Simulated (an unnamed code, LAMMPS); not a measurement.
# Liquid 53SiO2-47Li2O (mol %) at 2000 K (102 atoms): cost and accuracy of settings, part 2 of 3

Aim: see how far forces, energy, pressure and gap of liquid 53SiO2-47Li2O (mol %) at 2000 K (102 atoms) move when the settings change, and what each change costs. A setting counts as converged where the r.m.s. difference of forces stays under 1 % of the r.m.s. force.

unnamed code; Kohn-Sham DFT, PBE, PAW (set soft_2), plane waves.

The cell: 18 Si, 32 Li and 52 O. The network of bonds at the start is that of the classical potential that made the cell. The Brillouin zone is sampled at Γ only, in a cell whose shortest periodic width is 10 Å.

So far. Step 4 (Own harder PAW set (930 eV)): Forces differ from the reference by 8.8 meV/Å r.m.s., 0.44 % of their size; the pressure by -0.069 GPa. It took 48 s and 13 cycles; the reference's time can't be set against it, since the two runs asked for unlike analyses.

### 5. Functional r2SCAN (500 eV)

The meta-GGA r2SCAN uses the kinetic energy density as well as the density and its gradient. Besides, the cutoff goes from 420 to 500 eV.

This step: Kohn-Sham DFT, r2SCAN, PAW (set soft_2), plane waves (unnamed code).

input.yaml reads:

```yaml
crystal:
  lattice:
    - [10.3615, 0.0, 0.0]
    - [0.0, 10.3615, 0.0]
    - [0.0, 0.0, 10.3615]
  atoms:
    [... the 102 atom lines of step 3 ...]
kpoints:
  mp_grid: { grid: [1, 1, 1] }
hamiltonian:
  xc: r2scan
scf:
  occupations: { method: gaussian, width: 0.05 }
output:
  forces: true
  stress: true
  populations: true
  dos:
    method: { smearing: { sigma: 0.08 } }
    de: 0.1
    projected: { site_lists: { Li: [Li], O: [O], Si: [Si] } }
  eigenvalues: true
```

The run is started by

```bash
dft run input.yaml --threads 4 --pin off --max-ram 8192MiB --backend cpu --events-out ev --progress --plain --runs-dir out
```

Numbers of over 12 decimals in the logs are rounded to 6 here.

What it wrote:

```text
[...]
Crystal: 102 atoms, lattice volume = 1112.418 Å³
Basis set: ecut = 500 eV, 28257 PW (Γ), exchange–correlation on 320×320×320 points (64 copies of the dense FFT grid, shifted against one another)
Bands: 342, of which v1, the nominal top of the filled ones, is band 240 counted from 1 (239 counted from 0)
Symmetry: 1 space group operations
[...]
k-points: 1
[...]
SCF iter   1: F=—  HF=-47731.456559 eV  |F-HF|=—  |Δ(HF+E_count)|=         —  Δρ=8.55e-3  dr2=1.06e0  dr2_τ=6.12e0  ethr=1.77e-3  ⟨swp⟩=6.0  Hψ=1515  notcnv=0  defer=47
[...]
SCF iter   9: F=—  HF=-47733.910603 eV  |F-HF|=—  |Δ(HF+E_count)|=   2.86e-7  Δρ=3.94e-6  dr2=1.54e-7  dr2_τ=1.98e-8  ethr=2.23e-10  ⟨swp⟩=2.0  Hψ=442  notcnv=0  defer=98
SCF iter  10: F=-47733.910603 eV  HF=-47733.910603 eV  |F-HF|=3.11e-9  |Δ(HF+E_count)|=   1.58e-8  Δρ=1.30e-6  dr2=1.82e-8  dr2_τ=2.20e-9  ethr=2.08e-11  ⟨swp⟩=15.0  Hψ=2170  notcnv=0
SCF 1 converged in 10 iterations: F = -47733.910603 eV  dr2 = 1.82e-8
[...]
SCF converged after 10 iterations
Free energy (F): -47733.910603 eV
[...]
Internal energy: -47733.910603 eV  (E = F + TS)
E sigma→0 (E₀):  -47733.910603 eV
Fermi energy:    5.790223 eV
[...]
Σ components = -47733.910603   (vs F -47733.910603, Δ=0.00e0)
--- Forces (eV/Å), atoms counted from 1 ---
  atom   1  Si     1.43869963     1.46738499    -0.16258954
  atom   2  Si    -1.61719635    -3.96312078    -0.14550940
  atom   3  Si     6.36181009     3.45516970     2.32734801
  atom   4  Si    -1.10623771    -0.77460482     0.76240214
[...]
atom 102  O      1.52537479     0.83528240     1.56164982
  max |Σ_I F_I| component: 1.62e-4 eV/Å
--- Stress (GPa, compression-positive) ---
        3.985441       0.369369      -1.823922
        0.369361       1.837320      -3.059308
       -1.823925      -3.059308       2.902505
  P = ⅓ Tr σ = 2.9084 GPa (29.084 kbar)
--- Band table (eV) ---
[...]
--- Löwdin populations: 102 sites ---
  site symbol       q [e]
     0     Si      2.3295
     1     Si      2.2838
     2     Si      2.3002
[...]
101      O      6.8926
  spilling = 0.012543 (of n_electrons = 480.000000)
```

The job ended after 37 s (4 threads of Arm Neoverse V2, shared host; peak memory 3 GiB; 2.4 min of CPU time).

Forces differ from the reference by 170 meV/Å r.m.s., 8.6 % of their size; the pressure by -4.1 GPa and the gap by +0.48 eV. It took 37 s and 10 cycles; the reference's time can't be set against it, since the two runs asked for unlike analyses.

### 6. Functional HSE06

HSE06 mixes in a quarter of exact exchange at short range, which counters self-interaction, at a higher cost.

This step: Kohn-Sham DFT, HSE06, PAW (set soft_2), plane waves (unnamed code).

Edit input.yaml of step 5 so:

```diff
@@ -10,3 +10,3 @@
 hamiltonian:
-  xc: r2scan
+  xc: hse06
 scf:
@@ -18,3 +18,3 @@
   dos:
-    method: { smearing: { sigma: 0.08 } }
+    method: { smearing: { sigma: 0.15 } }
     de: 0.1
```

What it wrote:

```text
Warning: output.stress: scf.convergence.dr2_threshold = 1e-7 eV (the SCF's general default) is looser than the 1.6e-9 eV advised for a printed stress (1e-10 eV for each atom of the cell: 102, of which 16 are counted). What an SCF threshold leaves in a stress goes as its square root, and in the free energy as the threshold itself, and one threshold admits the most on a small cell: [...]
Warning: output.stress: scf.exx.energy_threshold = 1e-6 eV is looser than the 1.6e-7 eV advised for a stress under a hybrid functional (1e-8 eV for each atom of the cell: 102, of which 16 are counted). Every SCF of the exchange loop can meet its threshold on dr2 while the loop round them stops early: [...]
exact exchange: scf.exx.singularity resolves to wigner_seitz, which cuts the screened interaction at the faces of the exchange supercell's Wigner-Seitz cell, so that each pair interacts once, at the shortest of its separations (the periodic images that this leaves out come, [...]
[...]
Crystal: 102 atoms, lattice volume = 1112.418 Å³
Basis set: ecut = 420 eV, 21823 PW (Γ), exchange–correlation on 144×144×144 points (8 copies of the dense FFT grid, shifted against one another)
Bands: 342, of which v1, the nominal top of the filled ones, is band 240 counted from 1 (239 counted from 0)
Symmetry: 1 space group operations
[...]
k-points: 1
[...]
SCF iter   1: F=—  HF=-47589.013397 eV  |F-HF|=—  |Δ(HF+E_count)|=         —  Δρ=3.59e-3  dr2=2.63e-1  ethr=1.77e-3  ⟨swp⟩=12.0  Hψ=1843  notcnv=0
[...]
SCF iter   4: F=—  HF=-47588.949839 eV  |F-HF|=—  |Δ(HF+E_count)|=   1.99e-3  Δρ=4.90e-4  dr2=1.96e-3  ethr=1.55e-6  ⟨swp⟩=6.0  Hψ=725  notcnv=0  defer=8
SCF iter   5: F=-47588.950064 eV  HF=-47588.950016 eV  |F-HF|=4.83e-5  |Δ(HF+E_count)|=   1.78e-4  Δρ=1.40e-4  dr2=1.21e-4  ethr=4.09e-7  ⟨swp⟩=6.0  Hψ=720  notcnv=0  defer=4
SCF 1 stopped early in 5 iterations: F = -47588.950064 eV  dr2 = 1.21e-4
[...]
Exchange kernel: α = 0.2500, screened, ω = 0.2079 Å⁻¹, Wigner–Seitz truncation, v(0) = 922.5436 eV·Å³, q-mesh 1×1×1, nearest image of the exchange supercell L = 10.36 Å, pair-density grid 50×50×50, without the augmentation charges, whose exchange is taken in its separable form (sized by the pseudopotential files, [...]
Frozen-core exchange: fock
SCF iter   1: F=—  HF=-47593.563496 eV  |F-HF|=—  |Δ(HF+E_count)|=         —  Δρ=7.01e-3  dr2=5.53e-1  ethr=2.51e-7  ⟨swp⟩=20.0  Hψ=2104  notcnv=1
[...]
SCF iter   6: F=—  HF=-47593.533561 eV  |F-HF|=—  |Δ(HF+E_count)|=   5.58e-4  Δρ=1.96e-4  dr2=4.82e-4  ethr=2.51e-7  ⟨swp⟩=4.0  Hψ=770  notcnv=0
SCF iter   7: F=-47593.533441 eV  HF=-47593.533450 eV  |F-HF|=8.29e-6  |Δ(HF+E_count)|=   1.11e-4  Δρ=3.29e-5  dr2=9.81e-6  ethr=8.04e-8  ⟨swp⟩=3.0  Hψ=713  notcnv=0
SCF 2 stopped early in 7 iterations: F = -47593.533441 eV  dr2 = 9.81e-6
  Residual-converged pass: ⟨swp⟩=4.0  Hψ=981  notcnv=0  max |occ|·‖R‖ = 4.3e-6 eV (tolerance 6.7e-6 eV)  dr2=9.38e-6  dr2_onsite=5.94e-7  max |Δocc| = 0.0e0
[...]
hybrid outer 1: dexx = +1.706e-1 eV, tail = 1.71e-4 eV
[...]
Frozen-core exchange: fock
SCF iter   1: F=—  HF=-47593.531970 eV  |F-HF|=—  |Δ(HF+E_count)|=         —  Δρ=3.16e-5  dr2=6.83e-6  ethr=1.78e-7  ⟨swp⟩=20.0  Hψ=1163  notcnv=2
[...]
SCF iter   4: F=-47593.531972 eV  HF=-47593.531972 eV  |F-HF|=4.92e-9  |Δ(HF+E_count)|=   1.42e-8  Δρ=1.34e-6  dr2=1.24e-8  ethr=7.63e-11  ⟨swp⟩=6.0  Hψ=795  notcnv=0  defer=13
SCF 3 converged in 4 iterations: F = -47593.531972 eV  dr2 = 1.24e-8
[...]
hybrid outer 2: dexx = +1.753e-6 eV, tail = 5.09e-8 eV, Δε = 9.74e-4 eV (about 1.78e-5 eV left of the loop's levels), ΔF = 5.41e-3 eV/Å (tail 3.84e-4)
hybrid SCF converged: 2 outer / 11 inner (+5 warm-up), last move |dexx| = 1.75e-6 eV, tail = 5.09e-8 eV
Stability not checked: this state was not tested for a lower state beside it, because the functional holds exact exchange (a hybrid, or Hartree-Fock), whose exchange loop this test does not read (fock_operator; see scf.lower_state_search)
Free energy (F): -47593.531972 eV
Frozen-core exchange: fock
[...]
Internal energy: -47593.531972 eV  (E = F + TS)
E sigma→0 (E₀):  -47593.531972 eV
Fermi energy:    5.499378 eV
[...]
Σ components = -47593.531972   (vs F -47593.531972, Δ=0.00e0)
--- Forces (eV/Å), atoms counted from 1 ---
  atom   1  Si     1.42982338     1.48720483    -0.15955063
  atom   2  Si    -1.63602828    -3.95493147    -0.13596944
  atom   3  Si     6.38492135     3.51591005     2.34256547
  atom   4  Si    -1.12931100    -0.77961376     0.73010889
[...]
atom 102  O      1.54214276     0.82396335     1.56861010
  max |Σ_I F_I| component: 1.48e-4 eV/Å
--- Stress (GPa, compression-positive) ---
        3.730460       0.348064      -1.844585
        0.348063       1.562980      -3.080726
       -1.844586      -3.080723       2.753675
  P = ⅓ Tr σ = 2.6824 GPa (26.824 kbar)
--- Band table (eV) ---
[...]
--- Löwdin populations: 102 sites ---
  site symbol       q [e]
     0     Si      2.3355
     1     Si      2.2894
     2     Si      2.3050
[...]
101      O      6.8899
  spilling = 0.012672 (of n_electrons = 480.000000)
```

Run time: 3.2 min. Hardware: 4 threads; peak memory 3.3 GiB; 12 min of CPU time.

The program notes that the exchange threshold is loose for the stress and the SCF threshold is loose for the stress.

Forces differ from the reference by 207 meV/Å r.m.s., 10 % of their size; the pressure by -4.4 GPa and the gap by +1.5 eV. It took 3.2 min and 16 cycles; the reference's time can't be set against it, since the two runs asked for unlike analyses.

Numbers from this run:

```yaml
free_energy: -47593.5320 eV
free_energy_per_atom: -466.6033 eV/atom
scf_cycles: 16
pressure: 2.682 GPa
r_m_s_force_component: 1.957 eV/Å
longest_force: 9.493 eV/Å
fermi_energy: 5.499 eV
spacing_of_highest_filled_and_lowest_empty_level: 3.439 eV
spilling_of_the_projection: 0.01267
```

Length of the force by element and coordination:

| element | coordination | atoms | mean length of the force (eV/Å) | spread | least | most |
| --- | --- | --- | --- | --- | --- | --- |
| Li | all | 32 | 1.39 | 0.652 | 0.403 | 3.06 |
| Li | 2 | 6 | 1.38 | 0.806 | 0.710 | 3.06 |
| Li | 3 | 8 | 1.28 | 0.552 | 0.403 | 2.35 |
| Li | 4 | 15 | 1.50 | 0.669 | 0.417 | 2.95 |
| Li | 5 | 3 | 1.19 | 0.242 | 0.854 | 1.41 |
| O | all | 52 | 2.83 | 1.89 | 0.314 | 9.49 |
| O | 2 | 10 | 3.61 | 2.50 | 0.684 | 9.49 |
| O | 3 | 18 | 2.75 | 1.66 | 0.314 | 6.34 |
| O | 4 | 13 | 2.15 | 1.06 | 0.391 | 3.88 |
| O | 5 | 10 | 3.19 | 2.07 | 1.42 | 8.78 |
| O | 6 | 1 | 1.58 | 0 | 1.58 | 1.58 |
| Si | all | 18 | 4.79 | 2.14 | 1.35 | 8.89 |
| Si | 3 | 1 | 8.89 | 0 | 8.89 | 8.89 |
| Si | 4 | 17 | 4.55 | 1.95 | 1.35 | 7.66 |

Löwdin charges by element and coordination (they lack the spilled electrons, 0.060 e an atom on average):

```
element  coordination  atoms  mean charge (e)  spread  least    most
     Li           all     32            0.789  0.0137  0.759   0.809
     Li             2      6            0.799  0.0049  0.795   0.809
     Li             3      8            0.789   0.014  0.764   0.807
     Li             4     15            0.785   0.015  0.759   0.808
     Li             5      3            0.794  0.0039  0.789   0.798
      O           all     52           -0.955  0.0988  -1.09  -0.777
      O             2     10           -0.843  0.0751  -1.04  -0.777
      O             3     18           -0.938  0.0786  -1.07  -0.819
      O             4     13            -1.00  0.0778  -1.09  -0.823
      O             5     10            -1.02  0.0611  -1.09  -0.852
      O             6      1            -1.07       0  -1.07   -1.07
     Si           all     18             1.69  0.0511   1.58    1.77
     Si             3      1             1.75       0   1.75    1.75
     Si             4     17             1.69  0.0504   1.58    1.77
```

States in the cell by windows of 1 eV, zero at the Fermi level; the larger projections on atomic orbitals stand beside the total:

```csv
from (eV),to (eV),total,O p,Si p,Li s
-18,-15,0.0,0.0,0.0,0.0
-15,-14,2.0,1.4,0.1,0.0
-14,-13,2.1,1.4,0.2,0.0
-13,-12,8.4,5.9,0.7,0.0
-12,-11,8.1,5.8,0.9,0.0
-11,-10,10.3,7.6,1.4,0.0
-10,-9,15.1,11.7,1.9,0.2
-9,-8,33.9,26.9,3.3,0.7
-8,-7,36.4,30.5,2.9,0.9
-7,-6,52.5,46.6,2.4,1.2
-6,-5,51.9,48.1,1.2,0.9
-5,-4,51.6,48.8,0.8,0.6
-4,-3,30.8,29.4,0.4,0.3
-3,-2,6.6,6.3,0.1,0.1
-2,-1,2.2,2.1,0.0,0.0
-1,1,0.0,0.0,0.0,0.0
1,2,2.0,0.1,0.1,1.2
2,3,4.2,0.5,0.3,2.3
3,4,11.6,1.2,1.5,4.3
4,5,14.6,1.5,2.3,4.4
```

Between -26 and -18 eV lie 102 more states.

The stored curve holds about 414 of the 480 electrons; the rest, give or take the few that broadening carries across the Fermi level, lie in deeper levels below its range.

The levels nearest the highest filled one (over half full), pooled over k-points and spins:

```
level less the highest filled one (eV)  occupation
                                 -1.32           2
                                 -1.30           2
                                 -1.14           2
                                -0.681           2
                                -0.376           2
                                     0           2
                                  3.44           0
                                  4.29           0
                                  4.44           0
                                  4.91           0
                                  5.28           0
                                  5.43           0
```

### 7. Cutoff 250 eV

A lower cutoff means fewer plane waves; the question is what that does to the forces. It goes from 420 to 250 eV.

This step: Kohn-Sham DFT, PBE, PAW (set soft_2), plane waves (unnamed code).

input.yaml, the sections that differ from step 6:

```yaml
hamiltonian:
  xc: pbe
output:
  forces: true
  stress: true
  populations: intrinsic
  dos:
    method: { smearing: { sigma: 0.08 } }
    de: 0.1
    projected: { site_lists: { Li: [Li], O: [O], Si: [Si] } }
  eigenvalues: true
basis:
  ecutwfc: "250 eV"
# crystal, kpoints, scf: as in step 6
```

What it wrote:

```text
Warning: basis.ecutwfc = 250 eV is below the records' recommended 420 eV, and the density's cutoff is lower with it unless basis.ecutrho_ratio is high enough to keep the records' density cutoff: compare with a run at a higher cutoff
[...]
Crystal: 102 atoms, lattice volume = 1112.418 Å³
Basis set: ecut = 250 eV, 9939 PW (Γ), exchange–correlation on 108×108×108 points (8 copies of the dense FFT grid, shifted against one another)
Bands: 342, of which v1, the nominal top of the filled ones, is band 240 counted from 1 (239 counted from 0)
Symmetry: 1 space group operations
[...]
k-points: 1
[...]
SCF iter   1: F=—  HF=-47491.149105 eV  |F-HF|=—  |Δ(HF+E_count)|=         —  Δρ=5.21e-2  dr2=9.94e0  ethr=1.77e-3  ⟨swp⟩=6.0  Hψ=1507  notcnv=0  defer=41
[...]
SCF iter  11: F=-47489.042740 eV  HF=-47489.042740 eV  |F-HF|=2.31e-8  |Δ(HF+E_count)|=   2.20e-8  Δρ=2.28e-6  dr2=4.99e-8  ethr=2.08e-11  ⟨swp⟩=14.0  Hψ=1845  notcnv=0
SCF 1 converged in 11 iterations: F = -47489.042740 eV  dr2 = 4.99e-8
[...]
SCF converged after 11 iterations
Free energy (F): -47489.042740 eV
[...]
Internal energy: -47489.042740 eV  (E = F + TS)
E sigma→0 (E₀):  -47489.042740 eV
Fermi energy:    5.867405 eV
[...]
--- Forces (eV/Å), atoms counted from 1 ---
  atom   1  Si     1.35386476     1.56379886    -0.11698797
  atom   2  Si    -1.49149961    -3.85330986    -0.04260074
  atom   3  Si     6.14937167     3.48428404     2.19671775
  atom   4  Si    -0.84083277    -0.77931467     0.80716310
  atom   5  Si    -2.43525918     0.23268694     0.04178981
  atom   6  Si    -2.48991177    -4.93069903    -1.14514559
  atom   7  Si    -3.35244644    -1.16645877    -0.24981511
  atom   8  Si     0.51366276    -2.82422254    -5.58381744
  atom   9  Si    -1.59197456    -3.24592777    -4.80012647
  atom  10  Si    -0.14184905     5.73056438     0.19905383
  atom  11  Si     2.86878931    -2.67463964     3.06174265
  atom  12  Si     0.44600675    -0.67135967     0.98407435
  atom  13  Si    -0.21043125     0.23235973     1.54616374
  atom  14  Si    -2.40529939     2.59589515     2.85900433
[...]
atom 101  O      2.60574367     0.30724946    -0.87472123
  atom 102  O      1.92419254     0.54775760     1.47064218
  max |Σ_I F_I| component: 9.06e-4 eV/Å
--- Stress (GPa, compression-positive) ---
        9.526347       0.449231      -1.718078
        0.449230       6.754581      -3.167213
       -1.718080      -3.167212       8.136327
  P = ⅓ Tr σ = 8.1391 GPa (81.391 kbar)
--- Band table (eV) ---
[...]
--- intrinsic populations: 102 sites ---
  site symbol       q [e]
     0     Si      2.3795
     1     Si      2.3337
     2     Si      2.3537
[...]
101      O      6.9782
  spilling = -0.000000 (of n_electrons = 480.000000)
```

Elapsed: 7.6 s, on 4 threads; peak memory 0.81 GiB.

The program notes that the cutoff lies under the one recommended for these potentials.

Forces differ from the reference by 159 meV/Å r.m.s., 8.0 % of their size, far over a tolerance of 1 %; the energy by +980 meV/atom, the pressure by +1.1 GPa and the gap by -0.100 eV. The setting is coarser than the default on purpose.

### 8. Cutoff 500 eV

The basis is enlarged, to see how much basis error the reference still holds. It goes from 420 to 500 eV.

Edit input.yaml of step 7 so:

```diff
@@ -23,2 +23,2 @@
 basis:
-  ecutwfc: "250 eV"
+  ecutwfc: "500 eV"
```

What it wrote:

```text
[...]
Crystal: 102 atoms, lattice volume = 1112.418 Å³
Basis set: ecut = 500 eV, 28257 PW (Γ), exchange–correlation on 160×160×160 points (8 copies of the dense FFT grid, shifted against one another)
Bands: 342, of which v1, the nominal top of the filled ones, is band 240 counted from 1 (239 counted from 0)
Symmetry: 1 space group operations
[...]
k-points: 1
[...]
SCF iter   1: F=—  HF=-47589.317125 eV  |F-HF|=—  |Δ(HF+E_count)|=         —  Δρ=3.71e-3  dr2=2.67e-1  ethr=1.77e-3  ⟨swp⟩=5.0  Hψ=1447  notcnv=0  defer=93
[...]
SCF iter   9: F=—  HF=-47589.244783 eV  |F-HF|=—  |Δ(HF+E_count)|=   6.53e-7  Δρ=3.78e-6  dr2=1.55e-7  ethr=1.90e-10  ⟨swp⟩=2.0  Hψ=415  notcnv=0  defer=98
SCF iter  10: F=-47589.244783 eV  HF=-47589.244783 eV  |F-HF|=1.27e-9  |Δ(HF+E_count)|=   1.11e-7  Δρ=2.16e-6  dr2=5.13e-8  ethr=2.08e-11  ⟨swp⟩=15.0  Hψ=2209  notcnv=0
SCF 1 converged in 10 iterations: F = -47589.244783 eV  dr2 = 5.13e-8
[...]
SCF converged after 10 iterations
Free energy (F): -47589.244783 eV
[...]
Internal energy: -47589.244783 eV  (E = F + TS)
E sigma→0 (E₀):  -47589.244783 eV
Fermi energy:    5.885303 eV
[...]
Σ components = -47589.244783   (vs F -47589.244783, Δ=0.00e0)
--- Forces (eV/Å), atoms counted from 1 ---
  atom   1  Si     1.44745464     1.46394750    -0.06558782
  atom   2  Si    -1.56228782    -3.92501921    -0.09739777
  atom   3  Si     6.35259258     3.44744030     2.21024445
  atom   4  Si    -0.92087950    -0.73599371     0.87425718
[...]
atom 102  O      1.63169561     0.70201864     1.54751380
  max |Σ_I F_I| component: 8.09e-5 eV/Å
--- Stress (GPa, compression-positive) ---
        8.317070       0.453099      -1.715356
        0.453098       5.810529      -3.063127
       -1.715357      -3.063126       7.018070
  P = ⅓ Tr σ = 7.0486 GPa (70.486 kbar)
--- Band table (eV) ---
[...]
--- intrinsic populations: 102 sites ---
  site symbol       q [e]
     0     Si      2.4149
     1     Si      2.3722
     2     Si      2.3874
[...]
101      O      6.9587
  spilling = 0.000000 (of n_electrons = 480.000000)
```

Run time: 17 s. Hardware: 4 threads; peak memory 1.7 GiB; 65 s of CPU time.

Forces differ from the reference by 0.73 meV/Å r.m.s., 0.037 % of their size, well within a tolerance of 1 %; the energy by -2.5 meV/atom.

(Continued in part 3 of 3.)

[Logs are printed without paths, hosts, clocks, repeated set-up lines and the standing remarks that a program may print on its own settings, such as how far it seeks lower states.]

[Hosts, paths, dates, database ids (printed as entryN), source tags and the programs' standing remarks are cut or masked in the printed files.]
